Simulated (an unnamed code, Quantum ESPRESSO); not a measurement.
# STM maps of 1T-ZrS2, 1 layer, part 2 of 4

What would a tunnelling microscope show on 1T-ZrS2, 1 layer at either bias?

Quantum ESPRESSO 7.5; plane-wave DFT, PBE, GBRV ultrasoft pseudopotentials; geometry and cross-check by the unnamed code with PAW datasets.

So far. Step 2 (Geometry from the unnamed code): The relaxation lowers the energy by 55 meV an atom.

## 3. Self-consistent run

Both faces are alike, so no dipole correction is needed.

Level of this step: plane-wave DFT, PBE, GBRV ultrasoft pseudopotentials (Quantum ESPRESSO 7.5).

File scf.in:

```
&control
  prefix = 'scf'
  outdir = './out'
  pseudo_dir = './pseudo'
  calculation = 'scf'
  tprnfor = .true.
/
&system
  ibrav = 0
  nat = 3
  ntyp = 2
  ecutwfc = 40
  ecutrho = 200
  occupations = 'smearing'
  smearing = 'gaussian'
  degauss = 0.01
/
&electrons
  conv_thr = 1e-07
  mixing_beta = 0.4
  electron_maxstep = 120
  mixing_mode = 'local-TF'
/
ATOMIC_SPECIES
  S   32.0600  s_pbe_v1.4.uspp.F.UPF
  Zr  91.2240  zr_pbe_v1.uspp.F.UPF
CELL_PARAMETERS angstrom
  3.67999999998456 0.00000000000000 0.00000000000000
  -1.83999999999228 3.18697348591337 0.00000000000000
  0.00000000000000 0.00000000000000 19.15080413020000
ATOMIC_POSITIONS crystal
  S   0.666666666667 0.333333333333 0.424244807058
  Zr  0.000000000000 0.000000000000 0.500000000000
  S   0.333333333333 0.666666666667 0.575755192942
K_POINTS automatic
  12 12 1 0 0 0
```

Command:

```console
OMP_NUM_THREADS=1 mpirun -n 2 pw.x -nk 2 -in scf.in > scf.out
```

Log:

```text
Program PWSCF v.7.5 starts
[citation notice left out]

     Parallel version (MPI & OpenMP), running on       2 processor cores
     Number of MPI processes:                 2
     Threads/MPI process:                     1

     MPI processes distributed on     1 nodes
[...]
Current dimensions of program PWSCF are:
     Max number of different atomic species (ntypx) = 10
     Max number of k-points (npk) =  40000
     Max angular momentum in pseudopotentials (lmaxx) =  4
     Message from routine setup:
     using ibrav=0 with symmetry is DISCOURAGED, use correct ibrav instead

     K-points division:     npool     =       2
     Subspace diagonalization in iterative solution of the eigenvalue problem:
     a serial algorithm will be used

     G-vector sticks info
     --------------------
     sticks:   dense  smooth     PW     G-vecs:    dense   smooth      PW
     Sum         673     517    163                72439    51469    8569

     Using Slab Decomposition

     bravais-lattice index     =            0
     lattice parameter (alat)  =       6.9542  a.u.
     unit-cell volume          =    1515.6883 (a.u.)^3
     number of atoms/cell      =            3
     number of atomic types    =            2
     number of electrons       =        24.00
     number of Kohn-Sham states=           16
     kinetic-energy cutoff     =      40.0000  Ry
     charge density cutoff     =     200.0000  Ry
     scf convergence threshold =      1.0E-07
     mixing beta               =       0.4000
     number of iterations used =            8  local-TF  mixing
     Exchange-correlation= SLA  PW   PBE  PBE
                           (   1   4   3   4   0   0   0)

     celldm(1)=   6.954192  celldm(2)=   0.000000  celldm(3)=   0.000000
     celldm(4)=   0.000000  celldm(5)=   0.000000  celldm(6)=   0.000000

     crystal axes: (cart. coord. in units of alat)
               a(1) = (   1.000000   0.000000   0.000000 )
               a(2) = (  -0.500000   0.866025   0.000000 )
               a(3) = (   0.000000   0.000000   5.204023 )

     reciprocal axes: (cart. coord. in units 2 pi/alat)
               b(1) = (  1.000000  0.577350 -0.000000 )
               b(2) = (  0.000000  1.154701  0.000000 )
               b(3) = (  0.000000 -0.000000  0.192159 )

     PseudoPot. # 1 for S  read from file:
     ./pseudo/s_pbe_v1.4.uspp.F.UPF
     Pseudo is Ultrasoft + core correction, Zval =  6.0
     Generated by new atomic code, or converted to UPF format
     Using radial grid of  907 points,  6 beta functions with:
                l(1) =   0
                l(2) =   0
                l(3) =   1
                l(4) =   1
                l(5) =   2
                l(6) =   2
     Q(r) pseudized with  8 coefficients,  rinner =    1.300   1.300   1.300
                                                       1.300   1.300

     PseudoPot. # 2 for Zr read from file:
     ./pseudo/zr_pbe_v1.uspp.F.UPF
     Pseudo is Ultrasoft + core correction, Zval = 12.0
     Generated by new atomic code, or converted to UPF format
     Using radial grid of  887 points,  6 beta functions with:
                l(1) =   0
                l(2) =   0
                l(3) =   1
                l(4) =   1
                l(5) =   2
                l(6) =   2
     Q(r) pseudized with  6 coefficients,  rinner =    1.200   1.200   1.200
                                                       1.200   1.200

     atomic species   valence    mass     pseudopotential
     S                 6.00    32.06000     S ( 1.00)
     Zr               12.00    91.22400     Zr( 1.00)

     12 Sym. Ops., with inversion, found

   Cartesian axes

     site n.     atom                  positions (alat units)
         1        S      tau(   1) = (   0.5000000   0.2886751   2.2077797  )
         2        Zr     tau(   2) = (   0.0000000   0.0000000   2.6020114  )
         3        S      tau(   3) = (  -0.0000000   0.5773503   2.9962432  )

     number of k points=    19  Gaussian smearing, width (Ry)=  0.0100
                       cart. coord. in units 2pi/alat
        k(    1) = (   0.0000000   0.0000000   0.0000000), wk =   0.0138889
        k(    2) = (   0.0000000   0.0962250   0.0000000), wk =   0.0833333
        k(    3) = (   0.0000000   0.1924501   0.0000000), wk =   0.0833333
        k(    4) = (   0.0000000   0.2886751   0.0000000), wk =   0.0833333
        k(    5) = (   0.0000000   0.3849002   0.0000000), wk =   0.0833333
        k(    6) = (   0.0000000   0.4811252   0.0000000), wk =   0.0833333
        k(    7) = (   0.0000000  -0.5773503   0.0000000), wk =   0.0416667
        k(    8) = (   0.0833333   0.1443376   0.0000000), wk =   0.0833333
        k(    9) = (   0.0833333   0.2405626   0.0000000), wk =   0.1666667
        k(   10) = (   0.0833333   0.3367877   0.0000000), wk =   0.1666667
[...]
k(   19) = (   0.3333333   0.5773503   0.0000000), wk =   0.0277778

     Dense  grid:    72439 G-vectors     FFT dimensions: (  32,  32, 180)

     Smooth grid:    51469 G-vectors     FFT dimensions: (  27,  27, 150)

     Initial potential from superposition of free atoms

     starting charge      23.9978, renormalised to      24.0000

     negative rho (up, down):  6.012E-02 0.000E+00
     Starting wfcs are   21 randomized atomic wfcs

     Self-consistent Calculation

     iteration #  1     ecut=    40.00 Ry     beta= 0.40
     Davidson diagonalization with overlap
     ethr =  1.00E-02,  avg # of iterations =  2.7

     Threshold (ethr) on eigenvalues was too large:
     Diagonalizing with lowered threshold

     Davidson diagonalization with overlap
     ethr =  8.70E-04,  avg # of iterations =  1.5

     negative rho (up, down):  5.972E-02 0.000E+00

     total energy              =    -147.71070203 Ry
     estimated scf accuracy    <       0.21176639 Ry

     iteration #  2     ecut=    40.00 Ry     beta= 0.40
[...]
negative rho (up, down):  6.052E-02 0.000E+00

[...]
total energy              =    -147.67662344 Ry
     estimated scf accuracy    <       0.09242089 Ry

     iteration #  3     ecut=    40.00 Ry     beta= 0.40
[...]
negative rho (up, down):  6.203E-02 0.000E+00

[...]
total energy              =    -147.69351199 Ry
     estimated scf accuracy    <       0.01148365 Ry

     iteration #  4     ecut=    40.00 Ry     beta= 0.40
[...]
negative rho (up, down):  6.325E-02 0.000E+00

[...]
total energy              =    -147.69280366 Ry
     estimated scf accuracy    <       0.00637432 Ry

     iteration #  5     ecut=    40.00 Ry     beta= 0.40
[...]
negative rho (up, down):  6.142E-02 0.000E+00

[...]
total energy              =    -147.69357454 Ry
     estimated scf accuracy    <       0.00123729 Ry

     iteration #  6     ecut=    40.00 Ry     beta= 0.40
[...]
negative rho (up, down):  6.207E-02 0.000E+00

[...]
total energy              =    -147.69286445 Ry
     estimated scf accuracy    <       0.00680195 Ry

     iteration #  7     ecut=    40.00 Ry     beta= 0.40
[...]
negative rho (up, down):  6.231E-02 0.000E+00

[...]
total energy              =    -147.69352944 Ry
     estimated scf accuracy    <       0.00059018 Ry

     iteration #  8     ecut=    40.00 Ry     beta= 0.40
[...]
negative rho (up, down):  6.326E-02 0.000E+00

[...]
total energy              =    -147.69357374 Ry
     estimated scf accuracy    <       0.00025732 Ry

     iteration #  9     ecut=    40.00 Ry     beta= 0.40
[...]
negative rho (up, down):  6.317E-02 0.000E+00

[...]
total energy              =    -147.69366211 Ry
     estimated scf accuracy    <       0.00005622 Ry

     iteration # 10     ecut=    40.00 Ry     beta= 0.40
[...]
negative rho (up, down):  6.305E-02 0.000E+00

[...]
total energy              =    -147.69366661 Ry
     estimated scf accuracy    <       0.00000529 Ry

     iteration # 11     ecut=    40.00 Ry     beta= 0.40
[...]
negative rho (up, down):  6.262E-02 0.000E+00

[...]
total energy              =    -147.69366868 Ry
     estimated scf accuracy    <       0.00000114 Ry

     iteration # 12     ecut=    40.00 Ry     beta= 0.40
[...]
negative rho (up, down):  6.263E-02 0.000E+00

[...]
total energy              =    -147.69367004 Ry
     estimated scf accuracy    <       0.00000200 Ry

     iteration # 13     ecut=    40.00 Ry     beta= 0.40
[...]
negative rho (up, down):  6.263E-02 0.000E+00

[...]
End of self-consistent calculation

          k = 0.0000 0.0000 0.0000 (  6355 PWs)   bands (ev):

   -51.2840 -29.3384 -29.1905 -29.1905 -14.7391 -13.5978  -6.0478  -4.9802
    -4.9802  -3.1840  -2.3858  -2.3858  -0.6917  -0.6917   0.2401   2.8405

          k = 0.0000 0.0962 0.0000 (  6392 PWs)   bands (ev):

   -51.2828 -29.3347 -29.2077 -29.1942 -14.6695 -13.6086  -5.9610  -5.1237
    -4.9376  -3.0248  -2.8409  -2.5838  -0.6213  -0.4494   0.3374   2.4816

          k = 0.0000 0.1925 0.0000 (  6418 PWs)   bands (ev):

   -51.2795 -29.3247 -29.2543 -29.2042 -14.4762 -13.6365  -5.7293  -5.3686
    -4.8327  -3.7502  -2.9435  -2.7817  -0.6732   0.0259   0.5864   2.1009

          k = 0.0000 0.2887 0.0000 (  6442 PWs)   bands (ev):

   -51.2750 -29.3203 -29.3079 -29.2179 -14.2096 -13.6631  -5.6604  -5.3273
    -4.7309  -4.5883  -3.2212  -2.8100  -0.8521   0.4577   0.8536   2.1878

          k = 0.0000 0.3849 0.0000 (  6458 PWs)   bands (ev):

   -51.2705 -29.3800 -29.2963 -29.2316 -13.9835 -13.6274  -5.9481  -5.3136
    -4.7012  -4.6965  -3.3318  -3.1313  -1.0288   0.7528   1.0696   2.7775

          k = 0.0000 0.4811 0.0000 (  6466 PWs)   bands (ev):

   -51.2672 -29.4247 -29.2862 -29.2416 -13.9159 -13.4842  -6.3783  -5.2163
    -4.7304  -4.5146  -3.4424  -3.3258  -1.1510   0.9285   1.2225   3.1201

[...]
the Fermi energy is    -1.8107 ev

!    total energy              =    -147.69367038 Ry
     estimated scf accuracy    <       0.00000002 Ry
     smearing contrib. (-TS)   =      -0.00000000 Ry
     internal energy E=F+TS    =    -147.69367038 Ry

     The total energy is F=E-TS. E is the sum of the following terms:
     one-electron contribution =    -674.47567385 Ry
     hartree contribution      =     337.26804614 Ry
     xc contribution           =     -34.65549499 Ry
     ewald contribution        =     224.16945232 Ry

     convergence has been achieved in  13 iterations

     negative rho (up, down):  6.263E-02 0.000E+00

     Forces acting on atoms (cartesian axes, Ry/au):

     atom    1 type  1   force =     0.00000000   -0.00000000    0.00022780
     atom    2 type  2   force =     0.00000000   -0.00000000    0.00000000
     atom    3 type  1   force =     0.00000000    0.00000000   -0.00022780

     Total force =     0.000322     Total SCF correction =     0.000225
     SCF correction compared to forces is large: reduce conv_thr to get better values

[...]
=------------------------------------------------------------------------------=
   JOB DONE.
=------------------------------------------------------------------------------=
```

Numbers from this step:

* free energy: -2009.4748 eV
* Fermi energy: -1.811 eV

## 4. Potential by pp.x

The electrostatic potential (plot_num = 11) is written and averaged over planes.

File pot.in:

```
&inputpp
  prefix = 'scf'
  outdir = './out'
  filplot = 'pot.dat'
  plot_num = 11
/
```

Command:

```console
OMP_NUM_THREADS=1 mpirun -n 2 pp.x -in pot.in > pot.out
```

Log:

```text
[banner, memory and clock lines left out]
Program POST-PROC v.7.5 starts

          URL

     ./out/scf.save/

     IMPORTANT: XC functional enforced from input :
     Exchange-correlation= PBE
                           (   1   4   3   4   0   0   0)
     Any further DFT definition will be discarded
     Please, verify this is what you really want

     negative rho (up, down):  6.263E-02 0.000E+00

     Calling punch_plot, plot_num =  11
     Writing data to file  pot.dat
     Message from routine chdens:
     namelist plot not found or invalid, exiting
```

This step gave:

| Property | Result |
| --- | --- |
| slope of the potential above | 2.43e-5 eV/Å |
| upper vacuum line continued to the top atoms, over the Fermi level | 5.887 eV |
| slope of the potential below | -1.36e-5 eV/Å |
| lower vacuum line continued to the bottom atoms, over the Fermi level | 5.887 eV |
| vacuum level at the upper face over a Fermi level inside the gap | 5.887 eV |
| vacuum level at the lower face over a Fermi level inside the gap | 5.887 eV |

Electrostatic potential energy of an electron; zero at the Fermi level, which the smearing puts inside the gap. Table of potential energy, planar mean by z:

| z (Å) | potential energy, planar mean (eV) |
| --- | --- |
| 0.0 | 5.89 |
| 0.5 | 5.89 |
| 1.0 | 5.89 |
| 1.5 | 5.89 |
| 2.0 | 5.89 |
| 2.5 | 5.89 |
| 3.0 | 5.89 |
| 3.5 | 5.89 |
| 4.0 | 5.89 |
| 4.5 | 5.89 |
| 5.0 | 5.88 |
| 5.5 | 5.88 |
| 6.0 | 5.84 |
| 6.5 | 5.66 |
| 7.0 | 4.76 |
| 7.5 | 0.467 |
| 8.0 | -8.32 |
| 8.5 | -7.59 |
| 9.0 | -9.16 |
| 9.5 | -19.9 |
| 10.0 | -12.8 |
| 10.5 | -6.38 |
| 11.0 | -9.29 |
| 11.5 | -2.34 |
| 12.0 | 4.06 |
| 12.5 | 5.51 |
| 13.0 | 5.81 |
| 13.5 | 5.87 |
| 14.0 | 5.88 |
| 14.5 | 5.89 |
| 15.0 | 5.89 |
| 15.5 | 5.89 |
| 16.0 | 5.89 |
| 16.5 | 5.89 |
| 17.0 | 5.89 |
| 17.5 | 5.89 |
| 18.0 | 5.89 |
| 18.5 | 5.89 |
| 19.0 | 5.89 |

The vacuum is flat to 0.1 meV/Å, so its level is well defined. Inside the slab the curve depends on the local part of the pseudopotentials; only the vacuum level has a meaning of its own.

## 5. Non-self-consistent run on a denser mesh

An energy window needs more k-points and empty bands than the ground state, and tightly converged tails in the vacuum.

nscf.in, as its differences from the input of step 3:

```diff
@@ -1,7 +1,6 @@
 &control
-  prefix = 'scf'
+  prefix = 'nscf'
   outdir = './out'
   pseudo_dir = './pseudo'
-  calculation = 'scf'
-  tprnfor = .true.
+  calculation = 'nscf'
 /
@@ -16,5 +15,6 @@
   degauss = 0.01
+  nbnd = 19
 /
 &electrons
-  conv_thr = 1e-07
+  conv_thr = 1e-09
   mixing_beta = 0.4
@@ -22,2 +22,3 @@
   mixing_mode = 'local-TF'
+  diago_full_acc = .true.
 /
@@ -35,2 +36,2 @@
 K_POINTS automatic
-  12 12 1 0 0 0
+  18 18 1 0 0 0
```

Command:

```console
cp -r out/scf.save out/nscf.save
cp out/scf.xml out/nscf.xml
OMP_NUM_THREADS=1 mpirun -n 2 pw.x -nk 1 -in nscf.in > nscf.out
```

Log:

```text
[banner, memory and clock lines left out]
Program PWSCF v.7.5 starts
[citation notice left out]

[...]
Message from routine setup:
[...]
bravais-lattice index     =            0
     lattice parameter (alat)  =       6.9542  a.u.
     unit-cell volume          =    1515.6883 (a.u.)^3
     number of atoms/cell      =            3
     number of atomic types    =            2
     number of electrons       =        24.00
     number of Kohn-Sham states=           19
     kinetic-energy cutoff     =      40.0000  Ry
     charge density cutoff     =     200.0000  Ry
     Exchange-correlation= SLA  PW   PBE  PBE
                           (   1   4   3   4   0   0   0)

[...]
PseudoPot. # 1 for S  read from file:
     ./pseudo/s_pbe_v1.4.uspp.F.UPF
     Pseudo is Ultrasoft + core correction, Zval =  6.0
     Generated by new atomic code, or converted to UPF format
     Using radial grid of  907 points,  6 beta functions with:
                l(1) =   0
                l(2) =   0
                l(3) =   1
                l(4) =   1
                l(5) =   2
                l(6) =   2
     Q(r) pseudized with  8 coefficients,  rinner =    1.300   1.300   1.300
                                                       1.300   1.300

     PseudoPot. # 2 for Zr read from file:
     ./pseudo/zr_pbe_v1.uspp.F.UPF
     Pseudo is Ultrasoft + core correction, Zval = 12.0
     Generated by new atomic code, or converted to UPF format
     Using radial grid of  887 points,  6 beta functions with:
                l(1) =   0
                l(2) =   0
                l(3) =   1
                l(4) =   1
                l(5) =   2
                l(6) =   2
     Q(r) pseudized with  6 coefficients,  rinner =    1.200   1.200   1.200
                                                       1.200   1.200

     atomic species   valence    mass     pseudopotential
     S                 6.00    32.06000     S ( 1.00)
     Zr               12.00    91.22400     Zr( 1.00)

     12 Sym. Ops., with inversion, found

[...]
number of k points=    37  Gaussian smearing, width (Ry)=  0.0100
[...]
Dense  grid:    72439 G-vectors     FFT dimensions: (  32,  32, 180)

     Smooth grid:    51469 G-vectors     FFT dimensions: (  27,  27, 150)

     The potential is recalculated from file :
     ./out/nscf.save/charge-density

     negative rho (up, down):  6.263E-02 0.000E+00
     Starting wfcs are   21 randomized atomic wfcs

     Band Structure Calculation
     Davidson diagonalization with overlap

     ethr =  4.17E-12,  avg # of iterations = 59.8

     End of band structure calculation

          k = 0.0000 0.0000 0.0000 (  6355 PWs)   bands (ev):

   -51.2849 -29.3392 -29.1914 -29.1914 -14.7392 -13.5978  -6.0481  -4.9806
    -4.9806  -3.1840  -2.3859  -2.3859  -0.6925  -0.6925   0.2397   2.8402
     2.8402   3.1379   3.6747

          k = 0.0000 0.0642 0.0000 (  6393 PWs)   bands (ev):

   -51.2843 -29.3375 -29.1992 -29.1931 -14.7080 -13.6027  -6.0091  -5.0503
    -4.9613  -3.1047  -2.6073  -2.4822  -0.6471  -0.5761   0.2828   2.6459
     2.8169   3.2291   3.7469

[...]
the Fermi energy is    -1.8278 ev
     (compare with:    -1.8107 eV, computed in scf)

[...]
```

Numbers from this step:

| Property | Result |
| --- | --- |
| Fermi energy | -1.828 eV |

(Continued in part 3 of 4.)

[Logs are printed without paths, hosts, clocks, repeated set-up lines and the standing remarks that a program may print on its own settings, such as how far it seeks lower states.]

[Hosts, paths, dates, database ids (printed as entryN), source tags and the programs' standing remarks are cut or masked in the printed files.]

[Maps of the electrostatic potential energy from the unnamed code leave out the sawtooth potential of an applied field or a dipole correction, so their vacuum need not be flat; planar profiles and work functions include it.]
